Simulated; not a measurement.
**1T-ZnCl2 monolayer in a perpendicular field**

What dipole does a perpendicular field induce in the 1T-ZnCl2 monolayer, and does the gap follow? A positive field points along +c.

Method: plane-wave DFT, PBE-D3(BJ), built-in PAW (set soft_1); PAW set soft_1.

This is a report of a sequence of runs, with most program output left out.

## (1) Starting point

The cell holds 3 atoms: 2 Cl and 1 Zn. Its edges and angles: a = 3.064 Å, b = 3.064 Å, c = 36.212 Å, α = 90.0°, β = 90.0°, γ = 120.0°. Vacuum lies along c.

## (2) Relaxation

The starting cell is a guess, so the in-plane lattice and the atoms are relaxed first, with the slab cut off from its images along the normal.

File input.yaml:

```yaml
crystal:
  lattice:
    - [3.064394, 0.0, 0.0]
    - [-1.532197, 2.6538430512, 0.0]
    - [0.0, 0.0, 36.2118428783]
  atoms:
    - { symbol: Cl, position: [0.6666666667, 0.3333333333, 0.4639366203] }
    - { symbol: Zn, position: [0.0, 0.0, 0.5] }
    - { symbol: Cl, position: [0.3333333333, 0.6666666667, 0.5360633797] }
  periodic: [true, true, false]
kpoints:
  mp_grid: { grid: [12, 12, 1] }
hamiltonian:
  xc: pbe
  dispersion: d3bj
  pseudopotentials: { kind: paw, paw: { folder: soft_1 } }
scf:
  occupations: { method: fermi_dirac, width: 0.05 }
  convergence: { dr2_threshold: 1.0e-09 }
relax:
  f_tol: 0.004
  max_steps: 90
  cell: {}
output:
  write_potential: true
  write_density: true
  volumetric_format: npy
```

Launch:

```bash
dft run input.yaml --threads 2 --pin off --max-ram 3072MiB --backend cpu --events-out ev --progress --plain --runs-dir out
```

The job ended after 44 s (2 threads of Arm Neoverse V1, shared host; peak memory 0.59 GiB; 87 s of CPU time).

The steps of the relaxation:

```tsv
step	energy less that of the first step (eV)	largest force component (eV/Å)	volume (Å³)
1	0.0000	3.8231	294.49
2	-1.3857	1.4433	324.20
3	-1.8783	0.5234	355.56
4	-2.0195	0.1649	384.07
5	-2.0291	0.0224	392.29
6	-2.0293	0.0006	393.40
7*	-2.0415	0.0030	393.40
8	-2.0420	0.0137	396.75
9	-2.0420	0.0052	396.87
10	-2.0420	0.0000	396.82
11*	-2.0423	0.0000	396.82
```

Relaxation steps marked * repeat the geometry before them on a plane-wave basis chosen anew for their cell, so energy and pressure can jump there.

The run keeps the 12 symmetry operations that it works with, so distortions that break them were not tested.

```tsv
cell as run	before	after	change
a (Å)	3.064	3.557	+16.1 %
b (Å)	3.064	3.557	+16.1 %
```

The atoms that moved most (Å, along periodic axes as changes of fractional coordinates times the final cell, across vacuum about the mean position):

```tsv
atom	dx	dy	dz	length
Cl1	0.000	0.000	-0.071	0.071
Cl3	0.000	0.000	0.071	0.071
```

The relaxed structure:

```xyz
3
Lattice="3.5572 0.0000 0.0000 -1.7786 3.0806 0.0000 0.0000 0.0000 36.2118" Properties=species:S:1:pos:R:3
Cl    1.7786    1.0269   16.7290
Zn    0.0000    0.0000   18.1059
Cl    0.0000    2.0537   19.4829
```

Numbers from this step:

```
gap on the k-mesh : 4.562 eV
```

The lattice constant a goes from 3.064 to 3.557 Å.

## (3) Atoms held, field 0

A sawtooth potential applies the field, turning back in the middle of the vacuum. With the dipole correction the typed value is the field outside the slab. The induced dipole is small, so the SCF threshold is tight.

The cell differs from the one that the last finished run ended in (c 36.212 → 20.754 Å).

File input.yaml:

```yaml
crystal:
  lattice:
    - [3.5571971903, 0.0, 0.0]
    - [-1.7785985952, 3.0806231331, 0.0]
    - [0.0, 0.0, 20.7538823077]
  atoms:
    - { symbol: Cl, position: [0.6666666667, 0.3333333333, 0.4336538035] }
    - { symbol: Zn, position: [0.0, 0.0, 0.5] }
    - { symbol: Cl, position: [0.3333333333, 0.6666666667, 0.5663461965] }
kpoints:
  mp_grid: { grid: [18, 18, 1] }
  band_path:
    path: [[0, 0, 0], [0.5, 0, 0], [0.33333333, 0.33333333, 0], [0, 0, 0]]
    npoints: 16
hamiltonian:
  xc: pbe
  dispersion: d3bj
  pseudopotentials: { kind: paw, paw: { folder: soft_1 } }
scf:
  occupations: { method: fermi_dirac, width: 0.02585 }
  convergence: { dr2_threshold: 1.0e-10 }
efield:
  axis: 3
  dipole_correction: true
  ramp_position: 0.97
  ramp_width: 0.06
  amplitude: 0
output:
  dos: { projected: true, e_range: [-6, 5] }
  write_potential: true
  write_density: true
  volumetric_format: npy
  elf: true
```

Elapsed: 14 s, on 2 threads; peak memory 0.47 GiB.

This step gave:

- gap on the k-mesh: 4.563 eV
- dipole along the normal: 6.48e-7 e·Å
- gap along the path: 4.562 eV
- smallest direct gap along the path: 4.565 eV
- ionisation energy, upper face: 7.812 eV
- electron affinity, upper face: 3.249 eV
- gap, the smaller of path and mesh: 4.562 eV

Running mean over a fixed 2.7 Å (it still follows the layers) of the planar mean; the ramp of the sawtooth is left out. Table of electron's electrostatic potential energy less the Fermi level by z:

z (Å), electron's electrostatic potential energy less the Fermi level (eV) and a bar from the least value:
```
     2.88       5.49 ##############################
     3.31       5.49 ##############################
     3.75       5.49 ##############################
     4.04       5.49 ##############################
     4.47       5.49 ##############################
     4.90       5.49 ##############################
     5.33       5.49 ##############################
     5.76       5.48 ##############################
     6.05       5.47 ##############################
     6.49       5.40 ##############################
     6.92       5.08 #############################
     7.35       3.96 ##########################
     7.78       2.23 ######################
     8.22       0.53 #################
     8.50      -0.57 ###############
     8.94      -2.69 #########
     9.37      -4.89 ####
     9.80      -6.10 #
    10.23      -6.41 
    10.52      -6.41 
    10.95      -6.10 #
    11.39      -4.89 ####
    11.82      -2.69 #########
    12.25      -0.57 ###############
    12.54       0.53 #################
    12.97       2.23 ######################
    13.40       3.96 ##########################
    13.84       5.08 #############################
    14.27       5.40 ##############################
    14.70       5.47 ##############################
    14.99       5.48 ##############################
    15.42       5.49 ##############################
    15.85       5.49 ##############################
    16.29       5.49 ##############################
    16.72       5.49 ##############################
    17.01       5.49 ##############################
    17.44       5.49 ##############################
    17.87       5.49 ##############################
```

The density of states has structure finer than the step of the table below, so its rows give means over 0.5 eV, whole bins alone (the curve runs from -6 to 4.23 eV). Peaks (eV: height): -3.90: 7.12, -3.13: 4.24, -3.02: 3.96, -2.77: 9.87, -2.58: 11.8, -2.47: 6.31, 3.07: 7.97.

Table of density of states by energy, zero at the Fermi level of the run, which the smearing sets inside the gap; means over each step:

```tsv
energy (eV)	density of states (states/eV a cell)
-5.5	2.04
-5.0	1.69
-4.5	1.90
-4.0	3.72
-3.5	2.18
-3.0	4.16
-2.5	5.29
-2.0	0
-1.5	0
-1.0	0
-0.5	0
0.0	0
0.5	0
1.0	0
1.5	0
2.0	9.1e-4
2.5	1.12
3.0	2.87
3.5	0
```

Projected DOS per atom over height of the atomic layer and energy from the Fermi level. Layers: Cl Zn Cl from below.

Ten even steps from '0' (0.00 states/eV) to '9' (2.69 states/eV), each cell a mean:
```
000
000
151
030
000
000
000
000
000
000
000
000
000
000
919
707
303
606
303
202
303
333
```
Columns: height of the atomic layer (Å) from 9 to 11.8; rows upwards: energy from the Fermi level (eV) from -5.96 to 4.21.

The electronic bands at the labelled points (eV, zero at the Fermi level of the run, which the smearing sets inside the gap):

```tsv
point	band 10	band 11	band 12	band 13	band 14	band 15	band 16	band 17
Γ	-2.76	-2.76	-2.32	-2.32	2.24	4.25	5.22	5.23
halfway	-3.49	-3.38	-2.85	-2.37	3.05	5.01	5.95	6.19
M	-3.92	-3.89	-2.65	-2.45	2.36	5.07	6.69	6.97
halfway	-4.41	-4.00	-2.79	-2.63	2.81	5.87	6.80	7.33
K	-4.82	-4.52	-2.79	-2.79	3.11	6.53	6.53	8.12
halfway	-4.15	-3.23	-2.81	-2.62	3.20	5.67	5.80	6.64
Γ	-2.76	-2.76	-2.32	-2.32	2.24	4.25	5.22	5.23
```

Electrostatic potential energy in the ca plane at fractional y = 0.000, with atoms of Zn within 0.2 Å of it. With pseudopotentials it is smooth inside the atoms' cores, unlike the true potential.

Ten even steps from '0' (-35 eV) to '9' (3 eV), each cell a mean:
```
99999999999999999999972000289999999999999999
99999999999999999999986212689999999999999999
99999999999999999999888778889999999999999999
99999999999999999998888888888899999999999999
99999999999999999998888999888899999999999999
99999999999999999999888888888999999999999999
99999999999999999999987545789999999999999999
99999999999999999999983000489999999999999999
99999999999999999999971000179999999999999999
```
Columns run along c (16.0 Å, from fractional 0.08 to 0.85 of the cell; values clipped at the 3rd and 97th percentile), rows up along a (3.6 Å). Atoms in or near the plane, at fractional coordinates: Zn at (0.50, 0.00).

ELF in the ca plane at fractional y = 0.000, with atoms of Zn within 0.2 Å of it. It is the smooth field of the valence electrons, not physical close to the nuclei.

Ten even steps from '0' (0.00) to '9' (0.79), each cell a mean:
```
00000000000000000000011000110000000000000000
00000000000000000012221111122210000000000000
00000000000000001356763111367652100000000000
00000000000000002589996212699975200000000000
00000000000000013689997212799986310000000000
00000000000000002478985212589864200000000000
00000000000000000134531111235431000000000000
00000000000000000000111000111000000000000000
00000000000000000000011000110000000000000000
```
Columns run along c (16.0 Å, from fractional 0.08 to 0.85 of the cell), rows up along a (3.6 Å). Atoms in or near the plane, at fractional coordinates: Zn at (0.50, 0.00).

Valence density in the ca plane at fractional y = 0.000, with atoms of Zn within 0.2 Å of it. It is the smooth field of the valence electrons, not physical close to the nuclei.

Ten steps, logarithmic in the rise over the least value, from '0' (0 e/Å³) to '9' (33 e/Å³), each cell a mean:
```
00000000000000000000002686200000000000000000
00000000000000000000001232100000000000000000
00000000000000000000111111111000000000000000
00000000000000000001111000111100000000000000
00000000000000000001111000111100000000000000
00000000000000000001111000111100000000000000
00000000000000000000011111110000000000000000
00000000000000000000002464200000000000000000
00000000000000000000013897300000000000000000
```
Columns run along c (16.0 Å, from fractional 0.08 to 0.85 of the cell), rows up along a (3.6 Å). Atoms in or near the plane, at fractional coordinates: Zn at (0.50, 0.00).

The gap is 4.56 eV, with the valence edge 7.81 eV and the conduction edge 3.25 eV under the upper vacuum level.

## (4) Single point, field 0.1 V/Å

input.yaml, as its differences from that of step 3:

```diff
@@ -24,7 +24,6 @@
   dipole_correction: true
-  ramp_position: 0.97
-  ramp_width: 0.06
-  amplitude: 0
+  ramp_position: 0.9277
+  ramp_width: 0.1446
+  amplitude: 0.1
 output:
-  dos: { projected: true, e_range: [-6, 5] }
   write_potential: true
@@ -32,2 +31 @@
   volumetric_format: npy
-  elf: true
```

Run time: 14 s. Hardware: 2 threads; peak memory 0.45 GiB.

The dipole is 0.0242 e·Å, and the gap 4.560 eV.

## (5) Single point, field -0.1 V/Å

input.yaml, as its differences from that of step 4:

```diff
@@ -26,3 +26,3 @@
   ramp_width: 0.1446
-  amplitude: 0.1
+  amplitude: -0.1
 output:
```

Run time: 14 s. Hardware: 2 threads; peak memory 0.45 GiB.

The dipole is -0.0242 e·Å, and the gap 4.560 eV.

## (6) Response, atoms held

This step: plane-wave DFT, PBE-D3(BJ), built-in PAW (set soft_1); response to a field along the normal, atoms held; PAW set soft_1.

The dipoles give the slope, and the difference of two potentials shows where the field is screened.

This step gave:

* equivalent conductor thickness p/(ε₀AE): 4.003 Å
* distance between the outer atoms: 2.754 Å

Table of dipole of the cell by applied field:

```tsv
applied field (V/Å)	dipole of the cell (e·Å)
-0.1000	-0.0242
0.0000	6.5e-7
0.1000	0.0242
```

Local field over the applied field, running mean. From the potentials at -0.1 and 0.1 V/Å; running mean over 2.5 Å. The local field over applied field by z:

```tsv
z (Å)	local field over applied field
4.04	1.000
4.32	1.000
4.76	0.999
5.04	0.999
5.48	0.996
5.76	0.991
6.05	0.983
6.49	0.954
6.77	0.916
7.06	0.858
7.49	0.737
7.78	0.643
8.22	0.496
8.50	0.405
8.79	0.328
9.22	0.247
9.51	0.216
9.80	0.198
10.23	0.185
10.52	0.185
10.95	0.198
11.24	0.216
11.53	0.247
11.96	0.328
12.25	0.405
12.54	0.496
12.97	0.643
13.26	0.737
13.69	0.858
13.98	0.916
14.27	0.954
14.70	0.983
14.99	0.991
15.28	0.996
15.71	0.999
16.00	0.999
16.43	1.000
16.72	1.000
```

Electrons, planar mean, per unit field. The induced electron density by z:

```tsv
z (Å)	induced electron density (e/Å³ per V/Å)
4.5	1.1e-6
5.0	4.4e-6
5.5	1.7e-5
6.0	6.2e-5
6.5	2.1e-4
7.0	6.6e-4
7.5	0.00179
8.0	0.00345
8.5	0.00266
9.0	9.3e-4
9.5	-5.7e-4
10.0	-0.00129
10.5	4.7e-4
11.0	0.00137
11.5	-3.3e-4
12.0	-0.00157
12.5	-0.00356
13.0	-0.00268
13.5	-0.00112
14.0	-3.8e-4
14.5	-1.2e-4
15.0	-3.3e-5
15.5	-8.8e-6
16.0	-2.2e-6
16.5	-5.7e-7
```

The smaller of the gaps on the path and on the k-mesh, counted as 0 under 0.03 eV; in a wide-gap layer a fall can come from a state in the tilted vacuum. The gap stays at 4.56 eV for applied field from -0.1 to 0.1 V/Å.

By hand: between -0.1 and 0.1 V/Å the dipole changes by 0.04849 e·Å, a slope of 0.2424 e·Å²/V. A perfect conductor of thickness t has p = ε₀AEt, so t = 180.95 × 0.2424 / 10.958 = 4.00 Å (e/ε₀ = 180.95 V·Å, A in Å²).

The induced dipole is that of a conductor 4.00 Å thick.

## (7) What came out

```json
{"gap without field": "4.56 eV", "ionisation energy, upper face": "7.81 eV", "electron affinity, upper face": "3.25 eV", "equivalent conductor thickness, atoms held": "4.00 Å"}
```

The induced dipole equals that of a perfect conductor 4.00 Å thick, while the outer atoms lie 2.75 Å apart; an out-of-plane ε follows only once a thickness t is chosen, by 1 − 1/ε = 4.00 Å / t. The gap stays within 0.01 eV of 4.56 eV over the fields run, up to 0.1 V/Å in size. Semilocal functionals give gaps that are too small, and excitons are not included.

[Logs are printed without paths, hosts, clocks, repeated set-up lines and the standing remarks that a program may print on its own settings, such as how far it seeks lower states.]

[Hosts, paths, dates, database ids (printed as entryN), source tags and the programs' standing remarks are cut or masked in the printed files.]

[Maps of the electrostatic potential energy from the program leave out the sawtooth potential of an applied field or a dipole correction, so their vacuum need not be flat; planar profiles and work functions include it.]

[The density of states shown here was stored with 400 of the rows of the run's finer table, so its peaks can read low, often by over a quarter, or be missed, and its means over a window can be off by a tenth or more.]
